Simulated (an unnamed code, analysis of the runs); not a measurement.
# Scatterers in a Rh chain started as a strip of triangles, part 2 of 2

Wanted: T(E), conductance and thermopower of the chain with each of a few defects.

unnamed code; DFT PBE, plane waves, PAW; relaxation of a chain's period (the session's first sound run).

So far, conductance of the junction (G₀): step 5 (the open system, 18 atoms, defect one Rh replaced by Pt) 3.40. Also conductance of the lead as this run defines it (G₀): step 3 (the perfect wire) 4.22.

**7. Transmission between the leads, 20 atoms, defect abrupt collinear domain wall**

This step: DFT PBE, plane waves, PAW; transmission of a junction in a chain (unnamed code).

System of this step: Rh chain started as a strip of triangles, abrupt collinear domain wall. The cell holds 20 atoms: 20 Rh. Cell: a = 9.000 Å, b = 7.500 Å, c = 25.509 Å, α = 90.0°, β = 90.0°, γ = 90.0°. Vacuum lies along a and b. The structure's axis is c.

The transmission is computed for this geometry in the same way.

Contents of input.yaml:

```yaml
crystal:
  lattice:
    - [9.0, 0.0, 0.0]
    - [0.0, 7.5, 0.0]
    - [0.0, 0.0, 25.5085098787]
  atoms:
    - { symbol: Rh, position: [0.3815829, 0.5, 0.0], spin: 1.17 }
    - { symbol: Rh, position: [0.6184171, 0.5, 0.05], spin: 1.17 }
    - { symbol: Rh, position: [0.3815829, 0.5, 0.1], spin: 1.17 }
    - { symbol: Rh, position: [0.6184171, 0.5, 0.15], spin: 1.17 }
    - { symbol: Rh, position: [0.3815829, 0.5, 0.2], spin: 1.17 }
    - { symbol: Rh, position: [0.6184171, 0.5, 0.25], spin: 1.17 }
    - { symbol: Rh, position: [0.3815829, 0.5, 0.3], spin: 1.17 }
    - { symbol: Rh, position: [0.6184171, 0.5, 0.35], spin: 1.17 }
    - { symbol: Rh, position: [0.3815829, 0.5, 0.4], spin: 1.17 }
    - { symbol: Rh, position: [0.6184171, 0.5, 0.45], spin: 1.17 }
    - { symbol: Rh, position: [0.3815829, 0.5, 0.5], spin: -1.17 }
    - { symbol: Rh, position: [0.6184171, 0.5, 0.55], spin: -1.17 }
    - { symbol: Rh, position: [0.3815829, 0.5, 0.6], spin: -1.17 }
    - { symbol: Rh, position: [0.6184171, 0.5, 0.65], spin: -1.17 }
    - { symbol: Rh, position: [0.3815829, 0.5, 0.7], spin: -1.17 }
    - { symbol: Rh, position: [0.6184171, 0.5, 0.75], spin: -1.17 }
    - { symbol: Rh, position: [0.3815829, 0.5, 0.8], spin: -1.17 }
    - { symbol: Rh, position: [0.6184171, 0.5, 0.85], spin: -1.17 }
    - { symbol: Rh, position: [0.3815829, 0.5, 0.9], spin: -1.17 }
    - { symbol: Rh, position: [0.6184171, 0.5, 0.95], spin: -1.17 }
magnetization:
  spin_polarized: true
kpoints:
  mp_grid: { grid: [1, 1, 5] }
scf:
  occupations: { method: fermi_dirac, width: 0.05 }
hamiltonian:
  xc: pbe
output:
  transmission:
    e_range: [-2, 2]
    de: 0.035
    kmesh: [1, 1]
    reduced_basis: true
    leads: [[2, 4], [12, 14]]
  write_potential: true
  write_density: true
  volumetric_format: npy
```

Started as:

```console
> dft run input.yaml --threads 4 --pin off --max-ram 8192MiB --backend cpu --events-out ev --progress --plain --runs-dir out
```

Wall time 3.1 min (4 threads of Intel Xeon 6975P-C (Granite Rapids), shared host); peak memory 5.6 GiB; 11 min of CPU time.

This step gave:

- energy at zero smearing: -128006.9423 eV
- absolute moment: 23.57 μB
- transmission at the energy nearest the Fermi level, spin up: 2.026
- transmission at the energy nearest the Fermi level, spin down: 1.990
- channels at the energy nearest the Fermi level, spin up: 3
- step of the lead's Hamiltonian: 48.1 meV
- conductance of the junction: 2.044 G₀

Transmission against energy, zero at the Fermi level:

```csv
energy (eV),spin up,spin down
-2.000,2.68,2.67
-1.860,3.72,3.71
-1.790,3.57,3.56
-1.615,2.99,2.99
-1.405,3.00,3.00
-1.335,3.78,3.76
-1.195,4.29,4.27
-1.160,4.35,4.32
-0.985,3.19,3.19
-0.810,3.21,3.20
-0.635,3.72,3.73
-0.600,3.70,3.78
-0.390,3.02,3.01
-0.215,2.94,2.92
-0.005,2.03,1.99
0.205,1.95,1.95
0.415,1.93,1.93
0.590,1.84,1.83
0.800,1.85,1.86
1.010,1.95,1.95
1.185,1.97,1.97
1.395,1.99,1.99
1.605,1.99,1.99
1.815,2.00,2.00
```

Table of open channels of the lead by energy, zero at the Fermi level:

```csv
energy (eV),spin up,spin down
-2.000,4,3
-1.895,5,4
-1.790,5,4
-1.685,4,4
-1.615,6,4
-1.510,6,4
-1.405,6,4
-1.300,6,3
-1.195,7,5
-1.090,6,5
-0.985,6,4
-0.915,6,4
-0.810,6,4
-0.705,4,4
-0.600,6,6
-0.495,6,6
-0.390,5,6
-0.285,5,7
-0.215,5,7
-0.110,3,6
-0.005,3,6
0.100,2,4
0.205,3,6
0.310,3,6
0.415,3,6
0.485,3,6
0.590,3,5
0.695,3,4
0.800,2,4
0.905,2,4
1.010,2,3
1.115,2,3
1.185,2,3
1.290,2,3
1.395,2,3
1.500,2,3
1.605,2,2
1.710,2,2
1.815,2,2
1.885,2,2
```

Site moment by atom:

```csv
atom,site moment (μB)
Rh1,0.57
Rh2,0.99
Rh3,1.14
Rh4,1.12
Rh5,1.10
Rh6,1.10
Rh7,1.12
Rh8,1.14
Rh9,0.99
Rh10,0.57
Rh11,-0.57
Rh12,-0.99
Rh13,-1.14
Rh14,-1.12
Rh15,-1.10
Rh16,-1.10
Rh17,-1.12
Rh18,-1.14
Rh19,-0.99
Rh20,-0.57
```

The conductance is 2.04 G₀, with 3 spin-up and 6 spin-down channels open in the lead. The lead's Hamiltonian steps by 48.1 meV, which the program calls too much for a lead. The largest term of the program's error estimate is 23 %.

**8. Conductance and thermopower from T(E), 20 atoms**

This step: Landauer integrals over the computed T(E), interpolated linearly between its energies (analysis of the runs above).

This step gave:

- conductance at 300 K, interpolated from T(E): 2.059 G₀
- thermopower at 300 K: 17.80 μV/K
- Lorenz number over L0: 1.040
- spin polarisation of the transmission: 0.8104 %

T(E) held rigid; rough near sharp steps of T(E). Table of conductance at 300 K by shift of the leads' level:

```csv
shift of the leads' level (eV),conductance at 300 K (G₀)
-1.65,2.99
-1.55,2.99
-1.40,3.09
-1.30,3.50
-1.20,4.09
-1.10,3.73
-0.95,3.06
-0.85,2.91
-0.75,2.80
-0.65,3.41
-0.50,3.39
-0.40,3.05
-0.30,3.02
-0.15,2.75
-0.05,2.35
0.05,1.86
0.15,1.90
0.30,1.95
0.40,1.93
0.50,1.90
0.65,1.86
0.75,1.92
0.85,1.89
0.95,1.94
1.10,1.96
1.20,1.97
1.30,1.98
1.40,1.99
1.55,1.99
1.65,1.99
```

T(E) held rigid; rough near sharp steps of T(E). Thermopower at 300 K against shift of the leads' level:

shift of the leads' level (eV), thermopower at 300 K (μV/K) and a bar from the least value:
```
    -1.65        0.6 ###############
    -1.55       -0.1 ###############
    -1.40       -6.7 ########
    -1.30      -10.6 #####
    -1.20       -4.6 ##########
    -1.10       13.5 ############################
    -0.95        8.8 #######################
    -0.85       -5.5 #########
    -0.75        3.5 ##################
    -0.65      -15.3 
    -0.50       10.1 ########################
    -0.40        2.5 #################
    -0.30        1.7 ################
    -0.15        8.1 ######################
    -0.05       16.1 ##############################
     0.05        8.8 #######################
     0.15       -4.2 ###########
     0.30        0.5 ###############
     0.40        0.8 ###############
     0.50        1.9 ################
     0.65       -4.9 ##########
     0.75        3.5 ##################
     0.85       -1.5 #############
     0.95       -1.1 ##############
     1.10       -0.5 ##############
     1.20       -0.3 ##############
     1.30       -0.2 ##############
     1.40       -0.2 ##############
     1.55       -0.1 ###############
     1.65       -0.1 ###############
```

The two levels move by half the bias each and T(E) is held rigid. Table of current from the zero-bias T(E) by bias:

```csv
bias (V),current from the zero-bias T(E) (μA)
0.000,0
0.100,16.1
0.200,32.8
0.300,50.3
0.400,68.7
0.500,87.6
0.600,107
0.700,126
0.800,145
0.900,165
1.000,185
1.100,206
1.200,227
1.300,248
1.400,267
1.500,286
1.600,304
1.700,323
1.800,342
1.900,360
2.000,380
```

The thermopower is 17.8 μV/K. The Lorenz ratio is 1.04, where the Wiedemann-Franz law gives 1. Moving the level by up to 0.1 eV either way gives -1.7 to 18 μV/K.

**9. A repeat with changed settings: hamiltonian.xc = "rpbe"**

This step: DFT RPBE, plane waves, PAW; transmission of a junction in a chain; changed: hamiltonian.xc = "rpbe" (unnamed code).

System of this step: Rh chain started as a strip of triangles, one Rh replaced by Pt. The cell holds 18 atoms: 17 Rh and 1 Pt. Its edges and angles: a = 9.000 Å, b = 7.500 Å, c = 22.958 Å, α = 90.0°, β = 90.0°, γ = 90.0°. Regions: held atoms, 12 atoms (12 Rh); free atoms, 6 atoms (5 Rh and 1 Pt). Vacuum lies along a and b. The structure's axis is c.

The atoms of the transmission run (one Rh replaced by Pt) are kept and the input is varied, to see whether the result depends on it.

Contents of input.yaml:

```yaml
crystal:
  lattice:
    - [9.0, 0.0, 0.0]
    - [0.0, 7.5, 0.0]
    - [0.0, 0.0, 22.9576588908]
  atoms:
    - { symbol: Rh, position: [0.3815829, 0.5, -1.0e-10], spin: 1.17 }
    - { symbol: Rh, position: [0.6184171, 0.5, 0.0555555559], spin: 1.17 }
    - { symbol: Rh, position: [0.3815829, 0.5, 0.1111111109], spin: 1.17 }
    - { symbol: Rh, position: [0.6184171, 0.5, 0.1666666669], spin: 1.17 }
    - { symbol: Rh, position: [0.3815829, 0.5, 0.2222222219], spin: 1.17 }
    - { symbol: Rh, position: [0.6184171, 0.5, 0.2777777779], spin: 1.17 }
    - { symbol: Rh, position: [0.377081655, 0.5, 0.3322018589], spin: 1.14 }
    - { symbol: Rh, position: [0.6117790563, 0.5, 0.3885534843], spin: 1.15 }
    - { symbol: Pt, position: [0.3673541453, 0.5, 0.4442458644], spin: 0.51 }
    - { symbol: Rh, position: [0.6110147538, 0.5, 0.5001616791], spin: 1.15 }
    - { symbol: Rh, position: [0.3757357332, 0.5, 0.5563721298], spin: 1.13 }
    - { symbol: Rh, position: [0.6166189961, 0.5, 0.6107186492], spin: 1.18 }
    - { symbol: Rh, position: [0.3815829, 0.5, 0.6666666669], spin: 1.17 }
    - { symbol: Rh, position: [0.6184171, 0.5, 0.7222222219], spin: 1.17 }
    - { symbol: Rh, position: [0.3815829, 0.5, 0.7777777779], spin: 1.17 }
    - { symbol: Rh, position: [0.6184171, 0.5, 0.8333333329], spin: 1.17 }
    - { symbol: Rh, position: [0.3815829, 0.5, 0.8888888889], spin: 1.17 }
    - { symbol: Rh, position: [0.6184171, 0.5, 0.9444444444], spin: 1.17 }
magnetization:
  spin_polarized: true
kpoints:
  mp_grid: { grid: [1, 1, 6] }
scf:
  occupations: { method: fermi_dirac, width: 0.05 }
hamiltonian:
  xc: rpbe
output:
  transmission:
    e_range: [-2, 2]
    de: 0.035
    kmesh: [1, 1]
    reduced_basis: true
    leads: [[16, 0]]
  dos: { projected: true, e_range: [-4, 3] }
  write_potential: true
  write_density: true
  volumetric_format: npy
```

Run time: 3.3 min. Hardware: 4 threads; peak memory 6.3 GiB.

This step gave:

```yaml
energy_at_zero_smearing: -121473.4180 eV
total_moment: 24.37 μB
absolute_moment: 24.63 μB
transmission_at_the_energy_nearest_the_fermi_level_spin_up: 1.965
transmission_at_the_energy_nearest_the_fermi_level_spin_down: 4.526
channels_at_the_energy_nearest_the_fermi_level_spin_up: 2
step_of_the_lead_s_hamiltonian: 5.1 meV
conductance_of_the_junction: 3.295 G₀
```

Transmission against energy, zero at the Fermi level:

```csv
energy (eV),spin up,spin down
-2.00,3.74,2.62
-1.90,4.85,3.53
-1.79,3.82,3.55
-1.69,3.82,3.86
-1.58,5.77,3.87
-1.48,5.80,3.88
-1.37,5.79,3.89
-1.23,6.59,4.25
-1.12,5.43,4.39
-1.02,5.66,3.50
-0.92,5.79,3.50
-0.81,3.75,3.46
-0.70,5.20,3.44
-0.67,5.26,3.67
-0.60,5.63,4.64
-0.56,5.73,4.71
-0.49,4.80,4.69
-0.39,4.79,4.35
-0.28,4.73,5.29
-0.18,4.32,5.29
-0.07,2.93,4.81
-0.01,1.97,4.53
0.07,1.93,4.32
0.17,2.75,4.32
0.28,2.84,5.07
0.38,2.87,4.87
0.48,2.89,5.25
0.59,2.90,4.36
0.62,2.90,4.27
0.69,1.91,3.96
0.80,1.92,3.71
0.91,1.93,3.81
1.01,1.93,3.78
1.11,1.94,2.87
1.22,1.94,2.88
1.36,1.94,2.87
1.47,1.95,2.84
1.57,1.95,1.99
1.68,1.95,1.93
1.78,1.95,1.93
1.89,1.95,1.94
1.99,1.96,1.94
```

The open channels of the lead by energy, zero at the Fermi level:

```csv
energy (eV),spin up,spin down
-2.000,4,3
-1.790,4,4
-1.615,6,4
-1.405,6,4
-1.195,7,5
-0.985,6,4
-0.810,4,4
-0.600,6,6
-0.390,5,6
-0.215,5,7
-0.005,2,6
0.205,3,6
0.415,3,6
0.590,3,5
0.800,2,4
1.010,2,4
1.185,2,3
1.395,2,3
1.605,2,2
1.815,2,2
```

Site moment by atom:

```csv
atom,site moment (μB)
Rh1,1.18
Rh2,1.18
Rh3,1.17
Rh4,1.16
Rh5,1.19
Rh6,1.19
Rh7,1.15
Rh8,1.16
Pt9,0.52
Rh10,1.16
Rh11,1.14
Rh12,1.19
Rh13,1.19
Rh14,1.15
Rh15,1.17
Rh16,1.18
Rh17,1.18
Rh18,1.18
```

It took 3.3 min against 3.4 min for the run it varies, and the conductance is 3.30 G₀ against 3.40 G₀.

Side by side:

```csv
quantity,this run,the run it varies,difference
total moment (μB),24.366,24.108,0.257
absolute moment (μB),24.635,24.318,0.317
"transmission at the energy nearest the Fermi level, spin up",1.9650,1.9673,-0.00226
"transmission at the energy nearest the Fermi level, spin down",4.5262,4.5624,-0.0362
conductance of the junction (G₀),3.2952,3.4047,-0.109
```

**10. Summary of results**

| Quantity | Value |
| --- | --- |
| conductance of the perfect wire | 4.22 G₀ |
| conductance, one Rh replaced by Pt | 3.40 G₀ (one error term of 760 %, so a rough value at best) |
| thermopower, one Rh replaced by Pt | 13.8 μV/K (rough, as the conductance is) |
| spin polarisation of T at the Fermi level, one Rh replaced by Pt | -39.6 % |
| conductance, abrupt collinear domain wall | 2.04 G₀ |
| thermopower, abrupt collinear domain wall | 17.8 μV/K |

**Reading.** The lowest conductance comes with abrupt collinear domain wall (2.04 G₀) and the highest with one Rh replaced by Pt (3.40 G₀); the error terms are large enough to blur that order. With one Rh replaced by Pt, 82 % of the conductance of that run's own lead (4.16 G₀) is left. With abrupt collinear domain wall, 50 % of the conductance of that run's own lead (4.11 G₀) is left. Transport is coherent and elastic here: the atoms are frozen, so scattering by vibrations plays no part. Spin-orbit coupling is left out, which matters for the bands of heavy atoms. No search over magnetic orders was made; another may lie lower. In 1 run the program finds the step of the lead's Hamiltonian too large, so longer leads may change the transmission. One term of the program's error estimate for a conductance, of a junction or of the perfect wire, reaches 760 % in this session.

[Logs are printed without paths, hosts, clocks, repeated set-up lines and the standing remarks that a program may print on its own settings, such as how far it seeks lower states.]

[Hosts, paths, dates, database ids (printed as entryN), source tags and the programs' standing remarks are cut or masked in the printed files.]
